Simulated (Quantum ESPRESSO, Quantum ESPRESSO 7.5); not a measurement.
## 2H-WSeTe, 1 layer, stepped through biaxial strain

Aim: how the results for 2H-WSeTe, 1 layer change with biaxial strain.

Program: Quantum ESPRESSO 7.5. Level of theory: plane-wave DFT, PBE, GBRV ultrasoft pseudopotentials. Results are calculated unless marked as measured.

Most raw output is cut from this account.

## 1. Set-up

The cell holds 3 atoms: 1 Te, 1 W and 1 Se. Its edges and angles: a = 3.435 Å, b = 3.435 Å, c = 18.858 Å, α = 90.0°, β = 90.0°, γ = 120.0°. It derives from WSeTe. Vacuum lies along c.

Set-up: Cell and atoms are first relaxed; each strained cell is then held and the atoms relax in it. A periodic run with 15 Å of vacuum in the starting cell and a dipole correction gives the vacuum levels, and bands follow along a path.

Members -2, -1, 0, 1 and 2 took the same steps and show in the table alone.

This sheet is a model structure: its symmetry is held, and its stability is not tested here.

## 2. Variable-cell relaxation of the reference

What the set-up leaves free in this member is relaxed.

Contents of ref.relax.in:

```
&control
  prefix = 'ref.relax'
  outdir = './out'
  pseudo_dir = './pseudo'
  nstep = 80
  forc_conv_thr = 0.0004
  calculation = 'vc-relax'
  etot_conv_thr = 1e-06
/
&system
  ibrav = 0
  nat = 3
  ntyp = 3
  ecutwfc = 50
  ecutrho = 250
  occupations = 'smearing'
  smearing = 'fd'
  degauss = 0.004
/
&electrons
  conv_thr = 1e-09
  mixing_beta = 0.4
  electron_maxstep = 120
  mixing_mode = 'plain'
/
&ions
/
&cell
  cell_dofree = '2Dxy'
  press_conv_thr = 0.3
/
ATOMIC_SPECIES
  Te  127.6000  te_pbe_v1.uspp.F.UPF
  W   183.8400  w_pbe_v1.2.uspp.F.UPF
  Se  78.9710  se_pbe_v1.uspp.F.UPF
CELL_PARAMETERS angstrom
  3.43500000000000 0.00000000000000 0.00000000000000
  -1.71750000000000 2.97479726199955 0.00000000000000
  0.00000000000000 0.00000000000000 18.85754675610717
ATOMIC_POSITIONS crystal
  Te  0.333333333300 0.666666666700 0.397718754035
  W   0.000000000000 0.000000000000 0.506849237077
  Se  0.333333333300 0.666666666700 0.602281245965
K_POINTS automatic
  12 12 1 0 0 0
```

Run with:

```console
$ OMP_NUM_THREADS=1 mpirun -n 8 pw.x -nk 8 -in ref.relax.in > ref.relax.out
```

It took 2.6 min on 8 MPI ranks of Arm Neoverse V1, shared host; peak memory 1.7 GiB.

The steps of the relaxation:

| step | energy less that of the first step (eV) | largest force (eV/Å) | volume (Å³) |
| --- | --- | --- | --- |
| 1 | 0.0000 | 2.2357 | 192.69 |
| 2 | -0.1793 | 1.6465 | 191.24 |
| 3 | -0.3175 | 1.0206 | 189.81 |
| 4 | -0.3809 | 0.1771 | 188.28 |
| 5 | -0.3854 | 0.0805 | 188.98 |
| 6 | -0.3886 | 0.1222 | 189.87 |
| 7 | -0.3917 | 0.1377 | 190.85 |
| 8 | -0.3948 | 0.0976 | 192.33 |
| 9 | -0.3956 | 0.0274 | 193.29 |
| 10 | -0.3957 | 0.0085 | 193.30 |
| 11 | -0.3957 | 0.0001 | 193.26 |
| 12 | -0.3958 | 0.0001 | 193.26 |

| cell as run | before | after | change |
| --- | --- | --- | --- |
| a (Å) | 3.435 | 3.440 | +0.1 % |
| b (Å) | 3.435 | 3.440 | +0.1 % |

The atoms that moved most (Å, along periodic axes as changes of fractional coordinates times the final cell, across vacuum about the mean position):

| atom | dx | dy | dz | length |
| --- | --- | --- | --- | --- |
| Se3 | 0.000 | 0.000 | -0.176 | 0.176 |
| Te1 | 0.000 | 0.000 | 0.175 | 0.175 |

The relaxed structure:

```cif
data_structure
_symmetry_space_group_name_H-M 'P 1'
_symmetry_Int_Tables_number 1
_cell_length_a 3.4401
_cell_length_b 3.4401
_cell_length_c 18.8575
_cell_angle_alpha 90.000
_cell_angle_beta 90.000
_cell_angle_gamma 120.000
_cell_volume 193.26
loop_
_atom_site_label
_atom_site_type_symbol
_atom_site_fract_x
_atom_site_fract_y
_atom_site_fract_z
_atom_site_occupancy
Te1 Te 0.33333 0.66667 0.40702 1
W2 W 0.00000 0.00000 0.50688 1
Se3 Se 0.33333 0.66667 0.59294 1
```

 The last row is no step: it is a fresh SCF in the final cell with a new plane-wave basis, -0 meV from the row before.

Read from the output:

* free energy: -3119.8028 eV
* Fermi energy: 1.195 eV

## 3. Relaxing the ions, -4 %

Contents of m0.relax.in:

```
&control
  prefix = 'm0.relax'
  outdir = './out'
  pseudo_dir = './pseudo'
  nstep = 40
  forc_conv_thr = 0.0003
  calculation = 'relax'
  tstress = .true.
/
&system
  ibrav = 0
  nat = 3
  ntyp = 3
  ecutwfc = 50
  ecutrho = 250
  occupations = 'smearing'
  smearing = 'fd'
  degauss = 0.002
/
&electrons
  conv_thr = 1e-09
  mixing_beta = 0.4
  electron_maxstep = 120
  mixing_mode = 'plain'
/
&ions
/
ATOMIC_SPECIES
  Te  127.6000  te_pbe_v1.uspp.F.UPF
  W   183.8400  w_pbe_v1.2.uspp.F.UPF
  Se  78.9710  se_pbe_v1.uspp.F.UPF
CELL_PARAMETERS angstrom
  3.30244982016000 0.00000000000000 0.00000000000000
  -1.65122491008000 2.86000543968000 0.00000000000000
  0.00000000000000 0.00000000000000 18.85754675600000
ATOMIC_POSITIONS crystal
  Te  0.333333333300 0.666666666700 0.407024988500
  W   0.000000000000 0.000000000000 0.506884014100
  Se  0.333333333300 0.666666666700 0.592940234400
K_POINTS automatic
  12 12 1 0 0 0
```

Run with:

```console
$ OMP_NUM_THREADS=1 mpirun -n 8 pw.x -nk 8 -in m0.relax.in > m0.relax.out
```

Elapsed: 57 s, on 8 MPI ranks; peak memory 1.4 GiB.

Relaxation path:

| step | energy less that of the first step (eV) | largest force (eV/Å) |
| --- | --- | --- |
| 1 | 0.0000 | 0.9789 |
| 2 | -0.0306 | 0.6257 |
| 3 | -0.0491 | 0.2614 |
| 4 | -0.0530 | 0.0152 |
| 5 | -0.0530 | 0.0013 |

The atoms that moved most (Å):

| atom | dx | dy | dz | length |
| --- | --- | --- | --- | --- |
| Te1 | 0.000 | 0.000 | -0.059 | 0.059 |
| Se3 | 0.000 | 0.000 | 0.055 | 0.055 |

Final coordinates:

```
CELL_PARAMETERS angstrom
3.30245 0.00000 0.00000
-1.65122 2.86001 0.00000
0.00000 0.00000 18.85755
ATOMIC_POSITIONS crystal
Te 0.33333 0.66667 0.40390
W 0.00000 0.00000 0.50708
Se 0.33333 0.66667 0.59587
```

The relaxation lowers the energy by 18 meV an atom.

Numbers from this step:

* free energy: -3119.6616 eV
* Fermi energy: 1.710 eV

## 4. SCF with pw.x, -4 %

The self-consistent run of this member.

Contents of m0.scf.in:

```
&control
  prefix = 'm0.scf'
  outdir = './out'
  pseudo_dir = './pseudo'
  calculation = 'scf'
  tprnfor = .true.
  tefield = .true.
  dipfield = .true.
/
&system
  ibrav = 0
  nat = 3
  ntyp = 3
  ecutwfc = 40
  ecutrho = 200
  occupations = 'smearing'
  smearing = 'fd'
  degauss = 0.002
  edir = 3
  emaxpos = 0.97
  eopreg = 0.04
  eamp = 0.0
  nbnd = 17
/
&electrons
  conv_thr = 1e-09
  mixing_beta = 0.4
  electron_maxstep = 120
  mixing_mode = 'plain'
/
ATOMIC_SPECIES
  Te  127.6000  te_pbe_v1.uspp.F.UPF
  W   183.8400  w_pbe_v1.2.uspp.F.UPF
  Se  78.9710  se_pbe_v1.uspp.F.UPF
CELL_PARAMETERS angstrom
  3.30244982016000 0.00000000000000 0.00000000000000
  -1.65122491008000 2.86000543968000 0.00000000000000
  0.00000000000000 0.00000000000000 18.85754675600000
ATOMIC_POSITIONS crystal
  Te  0.333333333300 0.666666666700 0.403902499300
  W   0.000000000000 0.000000000000 0.507076173500
  Se  0.333333333300 0.666666666700 0.595870564200
K_POINTS automatic
  12 12 1 0 0 0
```

Run with:

```console
$ OMP_NUM_THREADS=1 mpirun -n 8 pw.x -nk 8 -in m0.scf.in > m0.scf.out
```

Elapsed: 23 s, on 8 MPI ranks; peak memory 0.87 GiB; 3.1 min of CPU time.

Read from the output:

| Property | Result |
| --- | --- |
| free energy | -3119.5889 eV |
| Fermi energy | 1.707 eV |
| dipole along the normal | -0.03979 e·Å |
| valence top, on the run's zero | 1.041 eV |
| conduction bottom, on the run's zero | 2.375 eV |
| gap by band count | 1.334 eV |

## 5. Potential by pp.x, -4 %

plot_num = 11 writes the bare and Hartree potential, from which vacuum levels or, in a crystal, the mean potential are read.

Contents of m0.pot.in:

```
&inputpp
  prefix = 'm0.scf'
  outdir = './out'
  filplot = 'm0.pot.dat'
  plot_num = 11
/
```

Run with:

```console
$ OMP_NUM_THREADS=1 mpirun -n 8 pp.x -in m0.pot.in > m0.pot.out
```

The job ended after 1.1 s (8 MPI ranks; peak memory 0.09 GiB).

Read from the output:

- slope of the potential above: 1.01e-4 eV/Å
- upper vacuum line continued to the top atoms, over the valence top: 5.184 eV
- slope of the potential below: -1.39e-4 eV/Å
- lower vacuum line continued to the bottom atoms, over the valence top: 4.422 eV
- vacuum level at the upper face over the valence top of the mesh: 5.185 eV
- vacuum level at the lower face over the valence top of the mesh: 4.422 eV

Electrostatic potential energy of an electron, with the sawtooth; zero at the highest filled level of the SCF mesh. The potential energy, planar mean by z:

z (Å), potential energy, planar mean (eV) and a bar from the least value:
```
      0.0        4.6 ###############
      0.5        4.4 ###############
      1.0        4.4 ###############
      1.5        4.4 ###############
      2.0        4.4 ###############
      2.5        4.4 ###############
      3.0        4.4 ###############
      3.5        4.4 ###############
      4.0        4.4 ###############
      4.5        4.4 ###############
      5.0        4.4 ###############
      5.5        4.2 ###############
      6.0        3.6 ##############
      6.5        1.2 ############
      7.0        6.4 ################
      7.5       23.2 ##############################
      8.0       15.5 ########################
      8.5       -2.6 #########
      9.0       -7.1 ######
      9.5      -10.8 ###
     10.0       -8.5 ####
     10.5       -5.5 #######
     11.0      -14.0 
     11.5      -12.7 #
     12.0       -0.3 ###########
     12.5        3.9 ##############
     13.0        4.9 ###############
     13.5        5.1 ###############
     14.0        5.2 ###############
     14.5        5.2 ###############
     15.0        5.2 ###############
     15.5        5.2 ###############
     16.0        5.2 ###############
     16.5        5.2 ###############
     17.0        5.2 ###############
     17.5        5.2 ###############
     18.0        5.2 ###############
     18.5        5.0 ###############
```

## 6. Band structure, -4 %

Bands along a path place the edges.

m0.bands.in, as its differences from the input of step 4:

```diff
@@ -1,7 +1,6 @@
 &control
-  prefix = 'm0.scf'
+  prefix = 'm0.bands'
   outdir = './out'
   pseudo_dir = './pseudo'
-  calculation = 'scf'
-  tprnfor = .true.
+  calculation = 'bands'
   tefield = .true.
@@ -22,6 +21,6 @@
   eamp = 0.0
-  nbnd = 17
+  nbnd = 19
 /
 &electrons
-  conv_thr = 1e-09
+  conv_thr = 1e-07
   mixing_beta = 0.4
@@ -42,3 +41,7 @@
   Se  0.333333333300 0.666666666700 0.595870564200
-K_POINTS automatic
-  12 12 1 0 0 0
+K_POINTS crystal_b
+4
+  0.0000000000 0.0000000000 0.0000000000 12
+  0.5000000000 0.0000000000 0.0000000000 12
+  0.3333333333 0.3333333333 0.0000000000 12
+  0.0000000000 0.0000000000 0.0000000000 1
```

Run with:

```console
$ cp -r out/m0.scf.save out/m0.bands.save
$ cp out/m0.scf.xml out/m0.bands.xml
$ OMP_NUM_THREADS=1 mpirun -n 8 pw.x -nk 8 -in m0.bands.in > m0.bands.out
```

The job ended after 11 s (8 MPI ranks; peak memory 0.64 GiB).

Numbers from this step:

```
conduction bottom, on the run's zero : 2.336 eV
gap by band count                    : 1.295 eV
```

Band numbers count within the set of bands kept for display. Electronic bands along the path, in eV, zero at the highest filled level of the SCF mesh; v1 is the highest filled band, c1 the lowest empty one:

| point | v4 | v3 | v2 | v1 | c1 | c2 | c3 | c4 |
| --- | --- | --- | --- | --- | --- | --- | --- | --- |
| Γ | -1.85 | -0.58 | -0.43 | -0.43 | 3.18 | 3.18 | 3.61 | 4.08 |
| halfway | -1.90 | -1.83 | -0.90 | -0.65 | 1.58 | 2.64 | 2.87 | 4.17 |
| M | -2.52 | -2.26 | -0.97 | -0.14 | 2.18 | 2.64 | 3.59 | 4.31 |
| halfway | -3.12 | -2.49 | -2.20 | -0.20 | 2.16 | 2.74 | 3.20 | 3.90 |
| K | -3.51 | -3.37 | -2.27 | 0.00 | 1.91 | 2.18 | 3.40 | 4.56 |
| halfway | -2.95 | -1.67 | -1.37 | -0.35 | 1.33 | 2.44 | 2.65 | 4.07 |
| Γ | -1.85 | -0.58 | -0.43 | -0.43 | 3.18 | 3.18 | 3.61 | 4.08 |

Along this path the valence top lies at K and the conduction bottom between K and Γ.

## 7. Relaxing the ions, -3 %

Contents of m1.relax.in:

```
&control
  prefix = 'm1.relax'
  outdir = './out'
  pseudo_dir = './pseudo'
  nstep = 40
  forc_conv_thr = 0.0003
  calculation = 'relax'
  tstress = .true.
/
&system
  ibrav = 0
  nat = 3
  ntyp = 3
  ecutwfc = 50
  ecutrho = 250
  occupations = 'smearing'
  smearing = 'fd'
  degauss = 0.002
/
&electrons
  conv_thr = 1e-09
  mixing_beta = 0.4
  electron_maxstep = 120
  mixing_mode = 'plain'
/
&ions
/
ATOMIC_SPECIES
  Te  127.6000  te_pbe_v1.uspp.F.UPF
  W   183.8400  w_pbe_v1.2.uspp.F.UPF
  Se  78.9710  se_pbe_v1.uspp.F.UPF
CELL_PARAMETERS angstrom
  3.33685033912000 0.00000000000000 0.00000000000000
  -1.66842516956000 2.88979716301000 0.00000000000000
  0.00000000000000 0.00000000000000 18.85754675600000
ATOMIC_POSITIONS crystal
  Te  0.333333333300 0.666666666700 0.407024988500
  W   0.000000000000 0.000000000000 0.506884014100
  Se  0.333333333300 0.666666666700 0.592940234400
K_POINTS automatic
  12 12 1 0 0 0
```

Run with:

```console
$ OMP_NUM_THREADS=1 mpirun -n 8 pw.x -nk 8 -in m1.relax.in > m1.relax.out
```

It took 59 s on 8 MPI ranks; peak memory 1.4 GiB; 7.8 min of CPU time.

Relaxation path:

| step | energy less that of the first step (eV) | largest force (eV/Å) |
| --- | --- | --- |
| 1 | 0.0000 | 0.7109 |
| 2 | -0.0162 | 0.4628 |
| 3 | -0.0263 | 0.2031 |
| 4 | -0.0288 | 0.0088 |
| 5 | -0.0288 | 0.0007 |

The atoms that moved most (Å):

| atom | dx | dy | dz | length |
| --- | --- | --- | --- | --- |
| Te1 | 0.000 | 0.000 | -0.044 | 0.044 |
| Se3 | 0.000 | 0.000 | 0.041 | 0.041 |

Final coordinates:

```cif
data_structure
_symmetry_space_group_name_H-M 'P 1'
_symmetry_Int_Tables_number 1
_cell_length_a 3.3369
_cell_length_b 3.3369
_cell_length_c 18.8575
_cell_angle_alpha 90.000
_cell_angle_beta 90.000
_cell_angle_gamma 120.000
_cell_volume 181.84
loop_
_atom_site_label
_atom_site_type_symbol
_atom_site_fract_x
_atom_site_fract_y
_atom_site_fract_z
_atom_site_occupancy
Te1 Te 0.33333 0.66667 0.40471 1
W2 W 0.00000 0.00000 0.50703 1
Se3 Se 0.33333 0.66667 0.59512 1
```

The relaxation lowers the energy by 10 meV an atom.

Numbers from this step:

- free energy: -3119.7242 eV
- Fermi energy: 1.444 eV

## 8. Ground state, -3 %

Contents of m1.scf.in:

```
&control
  prefix = 'm1.scf'
  outdir = './out'
  pseudo_dir = './pseudo'
  calculation = 'scf'
  tprnfor = .true.
  tefield = .true.
  dipfield = .true.
/
&system
  ibrav = 0
  nat = 3
  ntyp = 3
  ecutwfc = 40
  ecutrho = 200
  occupations = 'smearing'
  smearing = 'fd'
  degauss = 0.002
  edir = 3
  emaxpos = 0.97
  eopreg = 0.04
  eamp = 0.0
  nbnd = 17
/
&electrons
  conv_thr = 1e-09
  mixing_beta = 0.4
  electron_maxstep = 120
  mixing_mode = 'plain'
/
ATOMIC_SPECIES
  Te  127.6000  te_pbe_v1.uspp.F.UPF
  W   183.8400  w_pbe_v1.2.uspp.F.UPF
  Se  78.9710  se_pbe_v1.uspp.F.UPF
CELL_PARAMETERS angstrom
  3.33685033912000 0.00000000000000 0.00000000000000
  -1.66842516956000 2.88979716301000 0.00000000000000
  0.00000000000000 0.00000000000000 18.85754675600000
ATOMIC_POSITIONS crystal
  Te  0.333333333300 0.666666666700 0.404706300200
  W   0.000000000000 0.000000000000 0.507026006200
  Se  0.333333333300 0.666666666700 0.595116930600
K_POINTS automatic
  12 12 1 0 0 0
```

Run with:

```console
$ OMP_NUM_THREADS=1 mpirun -n 8 pw.x -nk 8 -in m1.scf.in > m1.scf.out
```

It took 24 s on 8 MPI ranks; peak memory 1.2 GiB.

This step gave:

| Quantity | Value |
| --- | --- |
| free energy | -3119.6518 eV |
| Fermi energy | 1.595 eV |
| dipole along the normal | -0.04010 e·Å |
| valence top, on the run's zero | 0.9148 eV |
| conduction bottom, on the run's zero | 2.278 eV |
| gap by band count | 1.363 eV |

## 9. Relaxing the ions, 3 %

Contents of m7.relax.in:

```
&control
  prefix = 'm7.relax'
  outdir = './out'
  pseudo_dir = './pseudo'
  nstep = 40
  forc_conv_thr = 0.0003
  calculation = 'relax'
  tstress = .true.
/
&system
  ibrav = 0
  nat = 3
  ntyp = 3
  ecutwfc = 50
  ecutrho = 250
  occupations = 'smearing'
  smearing = 'fd'
  degauss = 0.002
/
&electrons
  conv_thr = 1e-09
  mixing_beta = 0.4
  electron_maxstep = 120
  mixing_mode = 'plain'
/
&ions
/
ATOMIC_SPECIES
  Te  127.6000  te_pbe_v1.uspp.F.UPF
  W   183.8400  w_pbe_v1.2.uspp.F.UPF
  Se  78.9710  se_pbe_v1.uspp.F.UPF
CELL_PARAMETERS angstrom
  3.54325345288000 0.00000000000000 0.00000000000000
  -1.77162672644000 3.06854750299000 0.00000000000000
  0.00000000000000 0.00000000000000 18.85754675600000
ATOMIC_POSITIONS crystal
  Te  0.333333333300 0.666666666700 0.407024988500
  W   0.000000000000 0.000000000000 0.506884014100
  Se  0.333333333300 0.666666666700 0.592940234400
K_POINTS automatic
  12 12 1 0 0 0
```

Run with:

```console
$ OMP_NUM_THREADS=1 mpirun -n 8 pw.x -nk 8 -in m7.relax.in > m7.relax.out
```

The job ended after 62 s (8 MPI ranks; peak memory 1.6 GiB).

Step by step:

| step | energy less that of the first step (eV) | largest force (eV/Å) |
| --- | --- | --- |
| 1 | 0.0000 | 0.5817 |
| 2 | -0.0111 | 0.4146 |
| 3 | -0.0191 | 0.2251 |
| 4 | -0.0224 | 0.0118 |
| 5 | -0.0224 | 0.0018 |

The atoms that moved most (Å):

| atom | dx | dy | dz | length |
| --- | --- | --- | --- | --- |
| Te1 | 0.000 | 0.000 | 0.040 | 0.040 |
| Se3 | 0.000 | 0.000 | -0.038 | 0.038 |

The relaxed structure:

```xyz
3
Lattice="3.5433 0.0000 0.0000 -1.7716 3.0685 0.0000 0.0000 0.0000 18.8575" Properties=species:S:1:pos:R:3
Te    0.0000    2.0457    7.7159
W     0.0000    0.0000    9.5562
Se    0.0000    2.0457   11.1434
```

The relaxation lowers the energy by 7 meV an atom.

Read from the output:

| Property | Result |
| --- | --- |
| free energy | -3119.7411 eV |
| Fermi energy | 0.7014 eV |

[end of part 1 of 2]

[Logs are printed without paths, hosts, clocks, repeated set-up lines and the standing remarks that a program may print on its own settings, such as how far it seeks lower states.]

[Hosts, paths, dates, database ids (printed as entryN), source tags and the programs' standing remarks are cut or masked in the printed files.]

[Maps of the electrostatic potential energy from the unnamed code leave out the sawtooth potential of an applied field or a dipole correction, so their vacuum need not be flat; planar profiles and work functions include it.]
